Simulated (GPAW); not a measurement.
# CaO (honeycomb monolayer): G0W0 on several meshes in GPAW

How does the mesh move the gap of CaO (honeycomb monolayer)?

Method: LDA and many-body steps on it, plane waves, in GPAW 26.7.0.

**1. Set-up**

The cell holds 2 atoms: 1 Ca and 1 O. Its edges and angles: a = 3.703 Å, b = 3.703 Å, c = 11.400 Å, α = 90.0°, β = 90.0°, γ = 120.0°. Vacuum lies along c.

As a file:

```
Ca O
1.0
     3.70324    0.00000    0.00000
    -1.85162    3.20710    0.00000
     0.00000    0.00000   11.40000
Ca O
1 1
Direct
  0.33333 0.66667 0.49983
  0.66667 0.33333 0.50014
```

The structure was relaxed with LDA. The runs that relaxed it are not among those shown.

**2. Empty states on the mesh, 9×9×1 mesh, 229 bands**

This step: GPAW 26.7.0; DFT, LDA, plane waves, PAW.

The sums over transitions need many empty states on a uniform mesh; this step solves for them.

Contents of run.py:

```python
import json
import numpy as np
from gpaw.mpi import world
from gpaw import GPAW

calc = GPAW('gs.gpw').fixed_density(kpts={'size': (9, 9, 1), 'gamma': True},
    nbands=267,
    convergence={'bands': 229},
    txt='nscf.txt')
calc.write('full.gpw', mode='all')
res = {}
kpts = calc.get_ibz_k_points()
res['kpts'] = kpts
res['eigenvalues'] = [calc.get_eigenvalues(kpt=k) for k in range(len(kpts))]
res['n_electrons'] = calc.get_number_of_electrons()

if world.rank == 0:
    with open('result.json', 'w') as f:
        json.dump(res, f, default=lambda x: x.tolist())
```

Launch:

```
$ mpirun -n 4 gpaw python run.py
```

Numbers of over 12 decimals in the logs are rounded to 6 here.

The program printed:

```text
Diagonalizing LCAO Hamiltonian
Converting LCAO to pw mode
convergence criteria:
- Maximum integral of absolute [eigenst]ate change: 4e-08 eV^2 / valence electron
maximum number of iterations: 100

SCF iterations
|iter     |     time |      energy | eigst |  dens |
|iter:   1|  |             | +4.80 |       |
|iter:   2|  |             | +3.58 |       |
|iter:   3|  |             | +2.47 |       |
[...]
|iter:  14|  |             | -6.80 |       |
|iter:  15|  |             | -7.25 |       |
|iter:  16|  |             | -7.56c|       |
SCF steps: 16
  __  _  _
 | _ |_)|_||  |
 |__||  | ||/\| - 26.7.0

Input parameters:
  mode=PW(ecut=600.0),
  convergence={'bands': 229},
  gpts=array([21, 21, 70]),
  kpts=MonkhorstPack(size=(9, 9, 1), gamma=True),
  maxiter=100,
  nbands=267,
  occupations=Occupations(name='fermi-dirac', width=0.001, fixmagmom=False),
  parallel={},
  xc=XC(name='LDA')
# Writing to full.gpw (mode='all')
  [... matrices ...]

timing:  # [seconds]
  Total: 0.101  # ━━━━━━━━━━━━━━━━━━━━━━━━━━━━━━━━━━━━━━━━━━━━━━━━━━━━━━━━━━━
```

It took 2.5 min on 4 MPI ranks of Arm Neoverse V1, shared host; peak memory 1.2 GiB; 9.8 min of CPU time.

This step gave:

* gap: 2.620 eV
* k of the valence top: 0.4444, 0.4444, 0
* k of the conduction bottom: 0, 0, 0
* least direct gap: 3.130 eV
* k points computed: 12
* lowest point of the top converged band, above the valence top: 77.7019 eV

On this mesh the gap is 2.620 eV.

**3. 9×9×1**

G0W0 replaces the xc potential by the self-energy, built once from these orbitals. Only a window of levels is corrected, while the sums run over the empty bands that the input names.

This step: G0W0 on LDA, plane waves, PAW.

Contents of run.py:

```python
import json
import numpy as np
from gpaw.mpi import world
from gpaw.response.g0w0 import G0W0

gw = G0W0('full.gpw',
    filename='gw',
    kpts=[0, 11],
    bands=(6, 10),
    ecut=48,
    nbands=102,
    truncation='2D',
    integrate_gamma='sphere',
    q0_correction=True,
    frequencies={'type': 'nonlinear', 'domega0': 0.15, 'omega2': 15.0},
    eta=0.1,
    nblocksmax=True)
gw.calculate()
res = {mode: {k: v for k, v in r.items() if k != 'sigma_eskwn'}
       for mode, r in gw.all_results.items()}

if world.rank == 0:
    with open('result.json', 'w') as f:
        json.dump(res, f, default=lambda x: x.tolist())
```

Launch:

```
$ mpirun -n 4 gpaw python run.py
```

The program printed:

```text
Using integrator: PointIntegrator
NonLinearFrequencyDescriptor(from 0.000 to 86.196 eV, 171 points)
Nonperiodic BCs:  [False False  True]
Using integrator: PointIntegrator
NonLinearFrequencyDescriptor(from 0.000 to 86.196 eV, 171 points)
Nonperiodic BCs:  [False False  True]
Applying analytical 2D correction to W:
    Evaluating Gamma point contribution to W on a 13x13x1 grid
  ___  _ _ _
 |   || | | |
 | | || | | |
 |__ ||_____|
 |___|

BZ k-points: Symmetries present (total): 6

  [... matrices ...]
81 k-points: 9 x 9 x 1 Monkhorst-Pack grid
12 k-points in the irreducible part of the Brillouin zone
       k-points in crystal coordinates                weights
   0:     0.00000000    0.00000000    0.00000000          1/81
   1:     0.11111111    0.00000000    0.00000000          6/81
   2:     0.22222222   -0.11111111    0.00000000          6/81
   3:     0.22222222    0.00000000    0.00000000          6/81
   4:     0.33333333   -0.11111111    0.00000000         12/81
   5:     0.33333333    0.00000000    0.00000000          6/81
   6:     0.33333333    0.33333333    0.00000000          2/81
   7:     0.44444444   -0.22222222    0.00000000          6/81
   8:     0.44444444   -0.11111111    0.00000000         12/81
   9:     0.44444444    0.00000000    0.00000000          6/81
          ...
  11:     0.44444444    0.44444444    0.00000000          6/81

Distributing spins, k-points and bands (1 x 2 x 4) over 1 process
Number of blocks: 4

Quasi particle states:
k-points (IBZ indices): [0, 11]
Band range: (6, 10)
  [... matrices ...]
Computational parameters:
Plane wave cut-off: 48 eV
Number of bands: 102
Coulomb cutoff: 2D
Broadening: 0.1 eV

fxc modes: GW
Kernel: RPA
Using full-frequency real axis integration
Summing all q:

Calculating screened Coulomb potential
2D Coulomb truncation
NonLinearFrequencyDescriptor(from 0.000 to 86.196 eV, 171 points)
Removing empty qpoint cache files...

Calculating chi0 body with:
    Ground state adapter containing:
    Number of spins: 1
    Number of kpoints: 81
    Number of irreducible kpoints: 12
    Number of completely occupied states: 8
    Number of partially occupied states: 8
    Occupied states memory: 3.768310546875 M / cpu

    Linear response parametrization:
    q_c: [0.0, 0.0, 0.0]
    Number of frequency points: 171
    Planewave cutoff: 48.0
    Number of bands: 102
    Number of planewaves: 97
    Broadening (eta): 0.1
    comm.size: 4
    kncomm.size: 1
    blockcomm.size: 4

    Memory estimate of potentially large arrays:
        chi0_wGG: 6.137615 M / cpu
Integrating chi0 body.

Symmetries of q_c:
    Direct symmetries (Uq -> q): 6
    Indirect symmetries (TUq -> q): 6
In total 12 allowed symmetries.

  [... matrices ...]
12 groups of equivalent kpoints. 85.185185% reduction.

Integral kind: spectral function
Integrating chi0 head and wings.

Symmetries of q_c:
    Direct symmetries (Uq -> q): 6
    Indirect symmetries (TUq -> q): 6
In total 12 allowed symmetries.

  [... matrices ...]
12 groups of equivalent kpoints. 85.185185% reduction.

Integral kind: spectral function wings

Calculating chi0 body with:
    Ground state adapter containing:
    Number of spins: 1
    Number of kpoints: 81
    Number of irreducible kpoints: 12
    Number of completely occupied states: 8
    Number of partially occupied states: 8
    Occupied states memory: 3.768310546875 M / cpu

[... the further q-points ...]

Results:
f:      Occupation numbers
eps:     KS-eigenvalues [eV]
vxc:     KS vxc [eV]
exx:     Exact exchange [eV]
sigma:   Self-energies [eV]
dsigma:  Self-energy derivatives
Z:       Renormalization factors
qp:      QP-energies [eV]

k-point 0 (0): (0.000, 0.000, 0.000)                GW
band       f     eps     vxc     exx   sigma  dsigma       Z      qp
                                                                   GW
   6   1.000  -3.723 -19.135 -24.330   3.735  -0.349   0.742  -4.805
   7   1.000  -3.294 -16.759 -21.672   3.048  -0.296   0.772  -4.732
   8   0.000  -0.164  -5.153  -2.071  -1.652  -0.126   0.888   1.107
   9   0.000   1.520  -4.940  -2.738  -1.009  -0.131   0.884   2.575

k-point 1 (11): (0.444, 0.444, 0.000)                GW
band       f     eps     vxc     exx   sigma  dsigma       Z      qp
                                                                   GW
   6   1.000  -3.377 -17.434 -22.313   3.157  -0.326   0.754  -4.676
   7   1.000  -2.784 -20.307 -25.520   3.715  -0.318   0.759  -3.920
   8   0.000   2.543 -10.233  -5.090  -2.309  -0.196   0.836   4.913
   9   0.000   2.957  -9.864  -4.729  -2.315  -0.195   0.837   5.316
```

Elapsed: 2.1 min, on 4 MPI ranks; peak memory 2 GiB.

Numbers from this step:

- G0W0 gap on the points computed: 5.027 eV
- least direct G0W0 gap on the computed points: 5.839 eV
- Z at the valence top: 0.7587
- Z at the conduction bottom: 0.8883
- starting gap on the mesh: 2.620 eV
- k of the valence top: 0.4444, 0.4444, 0
- k of the conduction bottom: 0, 0, 0

The gap on the mesh goes from 2.62 eV to 5.03 eV, a correction of +2.41 eV.

**4. Empty states on the mesh, 6×6×1 mesh, 112 bands**

This step: DFT, LDA, plane waves, PAW.

Contents of run.py:

```python
import json
import numpy as np
from gpaw.mpi import world
from gpaw import GPAW

calc = GPAW('gs.gpw').fixed_density(kpts={'size': (6, 6, 1), 'gamma': True},
    nbands=130,
    convergence={'bands': 112},
    txt='nscf.txt')
calc.write('full.gpw', mode='all')
res = {}
kpts = calc.get_ibz_k_points()
res['kpts'] = kpts
res['eigenvalues'] = [calc.get_eigenvalues(kpt=k) for k in range(len(kpts))]
res['n_electrons'] = calc.get_number_of_electrons()

if world.rank == 0:
    with open('result.json', 'w') as f:
        json.dump(res, f, default=lambda x: x.tolist())
```

Launch:

```
$ mpirun -n 4 gpaw python run.py
```

The program printed:

```text
Diagonalizing LCAO Hamiltonian
Converting LCAO to pw mode
convergence criteria:
- Maximum integral of absolute [eigenst]ate change: 4e-08 eV^2 / valence electron
maximum number of iterations: 100

SCF iterations
|iter     |     time |      energy | eigst |  dens |
|iter:   1|  |             | +4.41 |       |
|iter:   2|  |             | +3.10 |       |
|iter:   3|  |             | +1.95 |       |
[...]
|iter:  12|  |             | -6.84 |       |
|iter:  13|  |             | -7.30 |       |
|iter:  14|  |             | -7.78c|       |
SCF steps: 14
  __  _  _
 | _ |_)|_||  |
 |__||  | ||/\| - 26.7.0

Input parameters:
  mode=PW(ecut=600.0),
  convergence={'bands': 112},
  gpts=array([21, 21, 70]),
  kpts=MonkhorstPack(size=(6, 6, 1), gamma=True),
  maxiter=100,
  nbands=130,
  occupations=Occupations(name='fermi-dirac', width=0.001, fixmagmom=False),
  parallel={},
  xc=XC(name='LDA')
# Writing to full.gpw (mode='all')
  [... matrices ...]

timing:  # [seconds]
  Total: 0.042  # ━━━━━━━━━━━━━━━━━━━━━━━━━━━━━━━━━━━━━━━━━━━━━━━━━━━━━━━━━━━
```

It took 35 s on 4 MPI ranks; peak memory 0.93 GiB; 2.3 min of CPU time.

Numbers from this step:

```yaml
gap: 2.608 eV
k_of_the_valence_top: 0.5, 0.5, 0
k_of_the_conduction_bottom: 0, 0, 0
least_direct_gap: 3.130 eV
k_points_computed: 7
lowest_point_of_the_top_converged_band_above_the_valence_top: 46.96 eV
```

On this mesh the gap is 2.608 eV.

**5. 6×6×1**

This step: G0W0 on LDA, plane waves, PAW.

Contents of run.py:

```python
import json
import numpy as np
from gpaw.mpi import world
from gpaw.response.g0w0 import G0W0

gw = G0W0('full.gpw',
    filename='gw',
    kpts=[0, 6],
    bands=(6, 10),
    ecut=48,
    nbands=102,
    truncation='2D',
    integrate_gamma='sphere',
    q0_correction=True,
    frequencies={'type': 'nonlinear', 'domega0': 0.15, 'omega2': 15.0},
    eta=0.1,
    nblocksmax=True)
gw.calculate()
res = {mode: {k: v for k, v in r.items() if k != 'sigma_eskwn'}
       for mode, r in gw.all_results.items()}

if world.rank == 0:
    with open('result.json', 'w') as f:
        json.dump(res, f, default=lambda x: x.tolist())
```

Launch:

```
$ mpirun -n 4 gpaw python run.py
```

The program printed:

```text
Using integrator: PointIntegrator
NonLinearFrequencyDescriptor(from 0.000 to 86.196 eV, 171 points)
Nonperiodic BCs:  [False False  True]
Using integrator: PointIntegrator
NonLinearFrequencyDescriptor(from 0.000 to 86.196 eV, 171 points)
Nonperiodic BCs:  [False False  True]
Applying analytical 2D correction to W:
    Evaluating Gamma point contribution to W on a 19x19x1 grid
  ___  _ _ _
 |   || | | |
 | | || | | |
 |__ ||_____|
 |___|

BZ k-points: Symmetries present (total): 6

  [... matrices ...]
36 k-points: 6 x 6 x 1 Monkhorst-Pack grid + [1/12,1/12,0.000000]
7 k-points in the irreducible part of the Brillouin zone
       k-points in crystal coordinates                weights
   0:     0.00000000    0.00000000    0.00000000          1/36
   1:     0.16666667    0.00000000    0.00000000          6/36
   2:     0.33333333   -0.16666667    0.00000000          6/36
   3:     0.33333333    0.00000000    0.00000000          6/36
   4:     0.33333333    0.33333333    0.00000000          2/36
   5:     0.50000000    0.33333333    0.00000000         12/36
   6:     0.50000000    0.50000000    0.00000000          3/36

Distributing spins, k-points and bands (1 x 2 x 4) over 1 process
Number of blocks: 4

Quasi particle states:
k-points (IBZ indices): [0, 6]
Band range: (6, 10)
  [... matrices ...]
Computational parameters:
Plane wave cut-off: 48 eV
Number of bands: 102
Coulomb cutoff: 2D
Broadening: 0.1 eV

fxc modes: GW
Kernel: RPA
Using full-frequency real axis integration
Summing all q:

Calculating screened Coulomb potential
2D Coulomb truncation
NonLinearFrequencyDescriptor(from 0.000 to 86.196 eV, 171 points)
Removing empty qpoint cache files...

Calculating chi0 body with:
    Ground state adapter containing:
    Number of spins: 1
    Number of kpoints: 36
[...]
q_c: [1.3877787807814457e-17, 1.3877787807814457e-17, 0.0]
    Number of frequency points: 171
    Planewave cutoff: 48.0
    Number of bands: 102
    Number of planewaves: 97
    Broadening (eta): 0.1
    comm.size: 4
    kncomm.size: 1
    blockcomm.size: 4

    Memory estimate of potentially large arrays:
        chi0_wGG: 6.137615 M / cpu
Integrating chi0 body.

Symmetries of q_c:
    Direct symmetries (Uq -> q): 6
    Indirect symmetries (TUq -> q): 6
In total 12 allowed symmetries.

  [... matrices ...]
7 groups of equivalent kpoints. 80.555556% reduction.

Integral kind: spectral function
Integrating chi0 head and wings.

Symmetries of q_c:
    Direct symmetries (Uq -> q): 6
    Indirect symmetries (TUq -> q): 6
In total 12 allowed symmetries.

  [... matrices ...]
7 groups of equivalent kpoints. 80.555556% reduction.

Integral kind: spectral function wings

Calculating chi0 body with:
    Ground state adapter containing:
    Number of spins: 1
    Number of kpoints: 36
    Number of irreducible kpoints: 7
    Number of completely occupied states: 8
    Number of partially occupied states: 8
[... the further q-points ...]

Results:
f:      Occupation numbers
eps:     KS-eigenvalues [eV]
vxc:     KS vxc [eV]
exx:     Exact exchange [eV]
sigma:   Self-energies [eV]
dsigma:  Self-energy derivatives
Z:       Renormalization factors
qp:      QP-energies [eV]

k-point 0 (0): (0.000, 0.000, 0.000)                GW
band       f     eps     vxc     exx   sigma  dsigma       Z      qp
                                                                   GW
   6   1.000  -3.723 -19.135 -24.330   3.697  -0.350   0.741  -4.832
   7   1.000  -3.294 -16.759 -21.672   3.012  -0.296   0.772  -4.761
   8   0.000  -0.164  -5.153  -2.071  -1.647  -0.123   0.890   1.114
[...]
k-point 1 (6): (0.500, 0.500, 0.000)                GW
band       f     eps     vxc     exx   sigma  dsigma       Z      qp
                                                                   GW
[...]
8   0.000   2.533  -9.652  -4.625  -2.267  -0.193   0.838   4.847
   9   0.000   3.143  -8.991  -4.386  -2.106  -0.187   0.842   5.247
```

It took 38 s on 4 MPI ranks; peak memory 1.2 GiB; 2.5 min of CPU time.

Numbers from this step:

| Item | Value |
| --- | --- |
| G0W0 gap on the points computed | 5.006 eV |
| least direct G0W0 gap on the computed points | 5.875 eV |
| Z at the valence top | 0.7502 |
| Z at the conduction bottom | 0.8903 |
| starting gap on the mesh | 2.608 eV |
| k of the valence top | 0.5, 0.5, 0 |
| k of the conduction bottom | 0, 0, 0 |

Against G0W0 in GPAW (9×9×1 mesh, 102 bands, screening to 48 eV, full frequency, Hilbert transform), the gap moves by −0.021 eV.

**6. The runs together**

Times are wall times on 4 MPI ranks of Arm Neoverse V1, shared host, good to a factor of about two.

```csv
run,mesh,bands,screening cutoff (eV),DFT gap (eV),gap on the mesh (eV),direct (eV),time
9×9×1,9×9×1,102,48,2.620,5.027,5.839,2.1 min
6×6×1,6×6×1,102,48,2.608,5.006,5.875,38 s
```

**7. What came out**

- 9×9×1: 5.027 eV
- 6×6×1: 5.006 eV
- known limits: not at the basis limit

6×6×1: −0.021 eV against 9×9×1, −0.012 eV of it in the start. Bands and cutoff are finite, so the gap is not at the basis limit. The miss can reach some tenths of an eV and take either sign; the mesh is an error of its own. These stock PAW sets were not made for GW. In the G0W0 runs levels were corrected at 2 k points alone, so a gap called «on the mesh» is the least over those, and an edge elsewhere would be missed.

[Paths, hosts, dates, memory and timing lines, banners, echoed tables and standing remarks are left out of the program output.]

[Logs are printed without paths, hosts, clocks, repeated set-up lines and the standing remarks that a program may print on its own settings, such as how far it seeks lower states.]

[Runs of the session that timed out or met a known fault of the program may be left out.]

[Hosts, paths, dates, database ids (printed as entryN), source tags and the programs' standing remarks are cut or masked in the printed files.]
